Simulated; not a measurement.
# (PbS)2(CaSe)2 [001] superlattice, started as rocksalt type: phonon inputs changed

Aim: a phonon run on (PbS)2(CaSe)2 [001] superlattice, started as rocksalt type at the usual settings, then tests of other inputs against it.

Program: an electronic-structure code. Level of theory: DFT LDA, scalar-relativistic, plane waves, PAW. Results are calculated unless marked as measured.

The structure was built from a prototype and need not be the compound's stable phase.

In doubt: the program warns that the response may not be converged on this k-mesh, which bears on the force constants and all frequencies.

## (1) The structure

The structure is tetragonal, space group P4/nmm (No. 129). The conventional cell has a = 4.116 Å, b = 4.116 Å, c = 11.676 Å, α = 90.00°, β = 90.00°, γ = 90.00°. Ca has 1 S at 2.78 Å and 5 Se at 2.91 to 2.93 Å nearest. Pb has 5 S at 2.91 to 3.01 Å and 1 Se at 2.96 Å nearest. S has 1 Ca at 2.78 Å and 5 Pb at 2.91 to 3.01 Å nearest. Nearest to Se lie 5 Ca at 2.91 to 2.93 Å and 1 Pb at 2.96 Å. Farther neighbours and most contacts between anions are not listed.

## (2) Zone-centre response

The cell comes from relaxations at this level that are not shown. The zone centre is the only wavevector solved here; it holds the modes that light can see, as far as symmetry allows. The response to a homogeneous field gives the Born charges and the dielectric tensor, and its change with displacement the Raman tensors.

The input, input.yaml:

```yaml
crystal:
  lattice:
    - [2.9101361461, 2.9101361461, 0.0]
    - [-2.9101361461, 2.9101361461, 0.0]
    - [0.0, 0.0, 11.6761359363]
  atoms:
    - { symbol: Ca, position: [0.0, 0.0, 0.4961601312] }
    - { symbol: Ca, position: [0.5, 0.5, 0.7538398688] }
    - { symbol: Pb, position: [0.0, 0.0, 0.0004531496] }
    - { symbol: Pb, position: [0.5, 0.5, 0.2495468504] }
    - { symbol: S, position: [0.5, 0.5, -0.0083410401] }
    - { symbol: S, position: [0.0, 0.0, 0.2583410401] }
    - { symbol: Se, position: [0.5, 0.5, 0.5033217226] }
    - { symbol: Se, position: [0.0, 0.0, 0.7466782774] }
kpoints:
  mp_grid: { grid: [8, 8, 2] }
hamiltonian:
  xc: lda
scf:
  occupations: { method: fixed }
output:
  eigenvalues: true
phonons:
  method: dfpt
  dielectric: true
  rigid_motions: translations
  raman: true
```

Run with:

```bash
$ dft run input.yaml --threads 8 --pin off --max-ram 14336MiB --backend cpu --events-out ev --progress --plain --runs-dir out
```

Numbers of over 12 decimals in the logs are rounded to 6 here.

Log:

```text
Engine: dft, aarch64-unknown-linux-gnu
Pseudopotentials: kind: paw
Pseudopotential: Ca, paw, valence charge 10, recommended cutoff 420 eV (normal), Ca.paw
Pseudopotential: Pb, paw, valence charge 14, recommended cutoff 420 eV (normal), Pb.paw
Pseudopotential: S, paw, valence charge 6, recommended cutoff 420 eV (normal), S.paw
Pseudopotential: Se, paw, valence charge 16, recommended cutoff 420 eV (normal), Se.paw
Functional definition: SPW92
  exchange = slater_x
  correlation = pw_c
Crystal: 8 atoms, lattice volume = 197.768 Å³
Basis set: ecut = 420 eV, 3887 PW (Γ), exchange–correlation on 60×60×160 points (8 copies of the dense FFT grid, shifted against one another)
Bands: 56, of which v1, the nominal top of the filled ones, is band 46 counted from 1 (45 counted from 0)
Symmetry: 16 space group operations
k-points: 42 of 128 (irreducible under 2 space group operations, time reversal used)
Non-local potential: Ca, projectors of the file, l = 0: 3, l = 1: 2, l = 2: 2
Non-local potential: Pb, projectors of the file, l = 0: 2, l = 1: 2, l = 2: 2, l = 3: 2
Non-local potential: S, projectors of the file, l = 0: 2, l = 1: 2, l = 2: 2
Non-local potential: Se, projectors of the file, l = 0: 2, l = 1: 2, l = 2: 3, l = 3: 1
PAW form: soft (Blöchl's): semilocal exchange-correlation on the pseudo side does not see the compensation charge
PAW frozen core: Ca, regenerated for the run's functional, and the local potential with it (the file was generated under x = pbe(κ = 0.804, μ = 0.219515), c = pbe(β = 0.066725))
PAW frozen core: Pb, regenerated for the run's functional, and the local potential with it (the file was generated under x = pbe(κ = 0.804, μ = 0.219515), c = pbe(β = 0.066725))
PAW frozen core: S, regenerated for the run's functional, and the local potential with it (the file was generated under x = pbe(κ = 0.804, μ = 0.219515), c = pbe(β = 0.066725))
PAW frozen core: Se, regenerated for the run's functional, and the local potential with it (the file was generated under x = pbe(κ = 0.804, μ = 0.219515), c = pbe(β = 0.066725))
PAW one-centre angular grid: Ca, 110 points (default); XC on 64 Gauss nodes
PAW one-centre angular grid: Pb, 590 points (default); XC on 64 Gauss nodes
PAW one-centre angular grid: S, 110 points (default); XC on 64 Gauss nodes
PAW one-centre angular grid: Se, 590 points (default); XC on 64 Gauss nodes
Initial density: superposition of atomic densities (neutral atoms: chi_scale 0, normalization atom), corrected by the library's trained network
Initial wavefunctions: pseudopotential atomic-orbital guess
Functional: x = slater, c = lda
SCF iter   1: F=—  HF=-39266.130944 eV  |F-HF|=—  |Δ(HF+E_count)|=         —  Δρ=5.41e-3  dr2=6.17e-2  ethr=1.77e-3  ⟨swp⟩=5.4  Hψ=8633  notcnv=0  defer=286
preconditioner: auto → Resta (q_TF=auto, 2.402 Å⁻¹)  ε∞=3.2  [insulator: Δε(μ)=1.096 eV  Ē_g=14.817 eV  n_scr=48 (ndim 8)  ℏωp=21.8 eV  f_vac=0.002  ε∞_Penn≈3.2]
SCF iter   2: F=—  HF=-39266.115977 eV  |F-HF|=—  |Δ(HF+E_count)|=   1.50e-2  Δρ=2.65e-3  dr2=9.20e-3  ethr=6.71e-5  ⟨swp⟩=2.3  Hψ=3237  notcnv=0  defer=334
SCF iter   3: F=—  HF=-39266.113751 eV  |F-HF|=—  |Δ(HF+E_count)|=   2.23e-3  Δρ=7.58e-4  dr2=1.14e-3  ethr=1.00e-5  ⟨swp⟩=2.7  Hψ=2974  notcnv=0  defer=336
SCF iter   4: F=—  HF=-39266.113576 eV  |F-HF|=—  |Δ(HF+E_count)|=   1.75e-4  Δρ=1.88e-4  dr2=9.80e-5  ethr=1.24e-6  ⟨swp⟩=2.0  Hψ=2688  notcnv=0  defer=334
SCF iter   5: F=—  HF=-39266.113571 eV  |F-HF|=—  |Δ(HF+E_count)|=   5.47e-6  Δρ=5.33e-5  dr2=7.28e-6  ethr=1.07e-7  ⟨swp⟩=2.0  Hψ=2736  notcnv=0  defer=311
SCF iter   6: F=—  HF=-39266.113569 eV  |F-HF|=—  |Δ(HF+E_count)|=   1.76e-6  Δρ=1.38e-5  dr2=3.00e-7  ethr=7.91e-9  ⟨swp⟩=2.1  Hψ=3133  notcnv=0  defer=272
SCF iter   7: F=—  HF=-39266.113569 eV  |F-HF|=—  |Δ(HF+E_count)|=   8.47e-8  Δρ=3.91e-6  dr2=3.64e-8  ethr=3.26e-10  ⟨swp⟩=2.0  Hψ=4098  notcnv=0  defer=271
SCF iter   8: F=—  HF=-39266.113569 eV  |F-HF|=—  |Δ(HF+E_count)|=   8.26e-9  Δρ=1.09e-6  dr2=2.87e-9  ethr=3.95e-11  ⟨swp⟩=2.0  Hψ=4099  notcnv=0  defer=271
SCF iter   9: F=—  HF=-39266.113569 eV  |F-HF|=—  |Δ(HF+E_count)|=  5.02e-10  Δρ=2.83e-7  dr2=2.07e-10  ethr=3.12e-12  ⟨swp⟩=2.0  Hψ=2671  notcnv=0  defer=271
SCF iter  10: F=-39266.113569 eV  HF=-39266.113569 eV  |F-HF|=7.28e-12  |Δ(HF+E_count)|=  3.64e-11  Δρ=7.96e-8  dr2=1.38e-11  ethr=1.00e-12  ⟨swp⟩=18.4  Hψ=17250  notcnv=0
SCF 1 converged in 10 iterations: F = -39266.113569 eV  dr2 = 1.38e-11
  greatest PAW one-centre occupation: 1.000 electrons in one spin orbital (limit 2), on the Se atom at site 7 (counted from 0), in its partial waves of l = 2
DFPT response loops at Γ: preconditioner auto → Resta (q_TF=auto, 2.402 Å⁻¹)  ε∞=7.2 (no band partly filled); β = 1.00, the filter's whole step (`scf.mixing.beta` (0.50) is not read by the response loops at its default; to damp them type it under 1.00, their step now; it binds the ground state too); Broyden in place of MSR1
── the response to a field inside a basis, on 10×10×6 k-points: an SCF that follows is theirs, and a resumed run solves both again ──
Bands: 47, of which v1, the nominal top of the filled ones, is band 46 counted from 1 (45 counted from 0)
k-points: 45
Initial density: handed on by an earlier stage of this run
Initial wavefunctions: pseudopotential atomic-orbital guess (no wavefunctions were taken with the density)
Eigensolver: Dense (45 Hₖ)
SCF iter   1: F=—  HF=-39265.843020 eV  |F-HF|=—  |Δ(HF+E_count)|=         —  Δρ=4.09e-4  dr2=1.34e-4  ethr=1.00e-1
preconditioner: auto → Resta (q_TF=auto, 2.402 Å⁻¹)  ε∞=3.6  [insulator: Δε(μ)=1.146 eV  Ē_g=13.394 eV  n_scr=48 (ndim 8)  ℏωp=21.8 eV  f_vac=0.001  ε∞_Penn≈3.6]
SCF iter   2: F=—  HF=-39265.843025 eV  |F-HF|=—  |Δ(HF+E_count)|=   4.85e-6  Δρ=2.17e-4  dr2=3.79e-5  ethr=1.45e-7
SCF iter   3: F=—  HF=-39265.843031 eV  |F-HF|=—  |Δ(HF+E_count)|=   5.88e-6  Δρ=2.86e-5  dr2=1.84e-6  ethr=4.12e-8
SCF iter   4: F=—  HF=-39265.843031 eV  |F-HF|=—  |Δ(HF+E_count)|=   1.99e-7  Δρ=7.50e-6  dr2=1.48e-7  ethr=2.00e-9
SCF iter   5: F=—  HF=-39265.843031 eV  |F-HF|=—  |Δ(HF+E_count)|=   2.52e-9  Δρ=2.70e-6  dr2=1.43e-8  ethr=1.61e-10
SCF iter   6: F=—  HF=-39265.843031 eV  |F-HF|=—  |Δ(HF+E_count)|=   3.86e-9  Δρ=6.02e-7  dr2=9.90e-10  ethr=1.55e-11
SCF iter   7: F=-39265.843031 eV  HF=-39265.843031 eV  |F-HF|=7.28e-12  |Δ(HF+E_count)|=  1.16e-10  Δρ=1.47e-7  dr2=4.67e-11  ethr=1.08e-12
SCF 1 converged in 7 iterations: F = -39265.843031 eV  dr2 = 4.67e-11
  greatest PAW one-centre occupation: 1.000 electrons in one spin orbital (limit 2), on the Se atom at site 6 (counted from 0), in its partial waves of l = 2
[...]
Γ frequencies (cm⁻¹): 0.00 0.00 0.00 37.24 37.24 44.25 44.25 63.90 63.90 69.60 98.11 107.70 107.70 108.56 108.56 136.14 161.12 187.03 187.03 190.19 190.19 194.24 210.04 229.68
  ε∞ (high-frequency dielectric tensor):
       11.987361     0.000000     0.000000
        0.000000    11.987361     0.000000
        0.000000     0.000000     8.481142
  ε⁰ (static dielectric tensor: ions relaxed, cell fixed):
       52.298803     0.000000    -0.000000
        0.000000    52.298803    -0.000000
       -0.000000    -0.000000    21.924019
  ε⁰ − ε∞ (ionic part):
       40.311442     0.000000    -0.000000
        0.000000    40.311442    -0.000000
       -0.000000    -0.000000    13.442876
  softest optical mode at Γ: 37.24 cm⁻¹; the repairs (sum rule, projections) moved no ω² at Γ by more than (1.51 cm⁻¹)²
  Born effective charges Z* (e; rows j = field, columns β = displacement):
    site 0:
         2.22324    0.00000    0.00000
         0.00000    2.22324   -0.00000
         0.00000   -0.00000    2.55283
    site 1:
         2.22324    0.00000    0.00000
         0.00000    2.22324   -0.00000
         0.00000   -0.00000    2.55283
    site 2:
         4.54560   -0.00000    0.00000
        -0.00000    4.54560   -0.00000
        -0.00000    0.00000    3.48034
    site 3:
         4.54560   -0.00000    0.00000
        -0.00000    4.54560   -0.00000
        -0.00000    0.00000    3.48034
    site 4:
        -4.52486    0.00000   -0.00000
         0.00000   -4.52486   -0.00000
         0.00000   -0.00000   -2.77228
    site 5:
        -4.52486    0.00000   -0.00000
         0.00000   -4.52486    0.00000
         0.00000   -0.00000   -2.77228
    site 6:
        -2.24397    0.00000   -0.00000
         0.00000   -2.24397    0.00000
        -0.00000    0.00000   -3.26089
    site 7:
        -2.24397    0.00000   -0.00000
         0.00000   -2.24397    0.00000
        -0.00000    0.00000   -3.26089
  Z* charge neutrality: 2.055e-2 e pre-enforcement
  solved inside a basis spanned on kpoints, on 10×10×6 k-points transformed towards the longest dipole: ε∞ is read to err by 5.3e-2, Z* by 2.2e-2 e (field_mesh: kpoints solves on kpoints); Z* is corrected for what the basis lacks
  Raman tensors (in the event stream and the table raman_tensors.tsv): an entry may err by 3.9e0 Å², one of the second-order susceptibility by 1.3e-16 pm/V (basis, points and sum rule); their sum over the sites missed zero by 7.994e-15 Å² ahead of its enforcement
  optical modes at Γ without the LO–TO term, one row a degenerate level:
      ω (cm⁻¹)  modes    IR ((D/Å)²/amu)  static Raman (Å⁴/amu)  depolarisation
         37.24      2             0.0000                 8.3109           0.750
         44.25      2             3.2793                 0.0000               —
         63.90      2             0.0000                67.2193           0.750
         69.60      1             0.0000                32.2307           0.462
         98.11      1             7.3996                 0.0000               —
        107.70      2             0.0000               191.1308           0.750
        108.56      2            61.3738                 0.0000               —
        136.14      1             0.0000               666.0720           0.008
        161.12      1             0.0000                31.2042           0.000
        187.03      2            20.7494                 0.0000               —
        190.19      2             0.0000                20.6601           0.750
        194.24      1             5.9200                 0.0000               —
        210.04      1            14.1548                 0.0000               —
        229.68      1             0.0000              2418.5738           0.110
  optical modes at Γ + LO–TO along q̂ = [1.0000, 0.0000, 0.0000]:
      ω (cm⁻¹)  modes    IR ((D/Å)²/amu)  static Raman (Å⁴/amu)  depolarisation
         37.24      2             0.0000                 8.3109           0.750
         44.25      1             1.6397                 0.0000               —
         48.06      1             0.0906                 0.0000               —
         63.90      2             0.0000                67.2193           0.750
         69.60      1             0.0000                32.2307           0.462
         98.11      1             7.3996                 0.0000               —
        107.70      2             0.0000               191.1308           0.750
        108.56      1            30.6869                 0.0000               —
        136.14      1             0.0000               666.0720           0.008
        160.81      1             4.3727                 0.0000               —
        161.12      1             0.0000                31.2042           0.000
        187.03      1            10.3747                 0.0000               —
        190.19      2             0.0000                20.6601           0.750
        194.24      1             5.9200                 0.0000               —
        210.04      1            14.1548                 0.0000               —
        229.68      1             0.0000              2418.5738           0.110
        242.84      1            38.2380                 0.0000               —
  optical modes at Γ + LO–TO along q̂ = [0.0000, 1.0000, 0.0000]:
      ω (cm⁻¹)  modes    IR ((D/Å)²/amu)  static Raman (Å⁴/amu)  depolarisation
         37.24      2             0.0000                 8.3109           0.750
         44.25      1             1.6397                 0.0000               —
         48.06      1             0.0906                 0.0000               —
         63.90      2             0.0000                67.2193           0.750
         69.60      1             0.0000                32.2307           0.462
         98.11      1             7.3996                 0.0000               —
        107.70      2             0.0000               191.1308           0.750
        108.56      1            30.6869                 0.0000               —
        136.14      1             0.0000               666.0720           0.008
        160.81      1             4.3727                 0.0000               —
        161.12      1             0.0000                31.2042           0.000
        187.03      1            10.3747                 0.0000               —
        190.19      2             0.0000                20.6601           0.750
        194.24      1             5.9200                 0.0000               —
        210.04      1            14.1548                 0.0000               —
        229.68      1             0.0000              2418.5738           0.110
        242.84      1            38.2380                 0.0000               —
  optical modes at Γ + LO–TO along q̂ = [0.0000, 0.0000, 1.0000]:
      ω (cm⁻¹)  modes    IR ((D/Å)²/amu)  static Raman (Å⁴/amu)  depolarisation
         37.24      2             0.0000                 8.3109           0.750
         44.25      2             3.2793                 0.0000               —
         63.90      2             0.0000                67.2193           0.750
         69.60      1             0.0000                32.2307           0.462
        107.70      2             0.0000               191.1308           0.750
        108.56      2            61.3738                 0.0000               —
        120.40      1             1.8244                 0.0000               —
        136.14      1             0.0000               666.0720           0.008
        161.12      1             0.0000                31.2042           0.000
        187.03      2            20.7494                 0.0000               —
        190.19      2             0.0000                20.6601           0.750
        198.49      1             0.2240                 0.0000               —
        229.68      1             0.0000              2418.5738           0.110
        269.27      1            25.4260                 0.0000               —
[key lines of the parts left out:]
SCF converged after 10 iterations
Free energy (F): -39266.113569 eV
Fermi energy:    8.191516 eV
```

The job ended after 11 min (8 threads of Arm Neoverse V1, shared host; peak memory 3.3 GiB; 80 min of CPU time).

This step gave:

- gap on the k-mesh: 1.144 eV
- volume per atom: 24.72 Å³
- sum-rule residual before enforcement: 7.00e-5 eV/Å²
- miss of the charge sum rule: 0.02055 e
- estimated error of the dielectric tensor: 0.05317
- estimated error of the Born charges: 0.02209 e
- point group: 4/mmm
- highest optical mode at the zone centre (no LO-TO term): 229.7 cm⁻¹
- lowest optical zone-centre mode: 37.24 cm⁻¹
- mean high-frequency dielectric constant: 10.82
- largest Born charge (third of the trace): 4.191 e
- mean static dielectric constant: 42.17
- top of the zone-centre spectrum with the field: 269.3 cm⁻¹

Without the LO-TO term. Patterns of degenerate modes are one choice out of their space. The modes at Γ (shares of kinetic energy by element, %):

| mode | frequency (cm⁻¹) | symmetry | Ca % | Pb % | S % | Se % |
| --- | --- | --- | --- | --- | --- | --- |
| 1 | 0.0 | acoustic | 11 | 58 | 9 | 22 |
| 2 | 0.0 | acoustic | 11 | 58 | 9 | 22 |
| 3 | 0.0 | acoustic | 11 | 58 | 9 | 22 |
| 4 | 37.2 | Eg | 2 | 88 | 8 | 3 |
| 5 | 37.2 | Eg | 2 | 88 | 8 | 3 |
| 6 | 44.2 | Eu | 20 | 36 | 0 | 43 |
| 7 | 44.2 | Eu | 20 | 36 | 0 | 43 |
| 8 | 63.9 | Eg | 28 | 7 | 3 | 62 |
| 9 | 63.9 | Eg | 28 | 7 | 3 | 62 |
| 10 | 69.6 | A1g | 1 | 93 | 0 | 6 |
| 11 | 98.1 | A2u | 6 | 39 | 3 | 52 |
| 12 | 107.7 | Eg | 1 | 5 | 89 | 5 |
| 13 | 107.7 | Eg | 1 | 5 | 89 | 5 |
| 14 | 108.6 | Eu | 0 | 6 | 91 | 3 |
| 15 | 108.6 | Eu | 0 | 6 | 91 | 3 |
| 16 | 136.1 | A1g | 20 | 3 | 35 | 42 |
| 17 | 161.1 | A1g | 35 | 2 | 13 | 49 |
| 18 | 187.0 | Eu | 68 | 0 | 0 | 32 |
| 19 | 187.0 | Eu | 68 | 0 | 0 | 32 |
| 20 | 190.2 | Eg | 70 | 0 | 0 | 30 |
| 21 | 190.2 | Eg | 70 | 0 | 0 | 30 |
| 22 | 194.2 | A2u | 69 | 3 | 5 | 23 |
| 23 | 210.0 | A2u | 14 | 1 | 83 | 3 |
| 24 | 229.7 | A1g | 44 | 2 | 52 | 3 |

Displacements in mode 5 (37.2 cm⁻¹), the largest set to 1:
```
Ca1  0.30  0.00  0.00
Ca2 -0.30  0.00  0.00
Pb3 -1.00  0.01  0.00
Pb4  1.00 -0.01  0.00
S5  -0.76  0.01  0.00
S6   0.76 -0.01  0.00
Se7  0.30  0.00  0.00
Se8 -0.30  0.00  0.00
```

Displacements in mode 14 (108.6 cm⁻¹), the largest set to 1:
```
Ca1 -0.05  0.00  0.00
Ca2 -0.05  0.00  0.00
Pb3 -0.10  0.00  0.00
Pb4 -0.10  0.00  0.00
S5   1.00 -0.01  0.00
S6   1.00 -0.01  0.00
Se7 -0.11  0.00  0.00
Se8 -0.11  0.00  0.00
```

Before it was imposed, the acoustic sum rule was missed by 7.0e-5 eV/Å² and the charge sum rule by 0.021 e. Small misses are needed for a sound result but don't prove that mesh and cutoff are converged. The lowest optical mode is real, 37.2 cm⁻¹.

The log warns of the k mesh: “the force constants stand on the 8×8×2 k-mesh, whose period is 9.71 times the interband length at k = (0.0000, 0.0000, -0.5000), direct gap 1.986 eV, under 14: take them and everything formed from them as unconverged”.

(Continued in part 2 of 2.)

[Logs are printed without paths, hosts, clocks, repeated set-up lines and the standing remarks that a program may print on its own settings, such as how far it seeks lower states.]

[Hosts, paths, dates, database ids (printed as entryN), source tags and the programs' standing remarks are cut or masked in the printed files.]
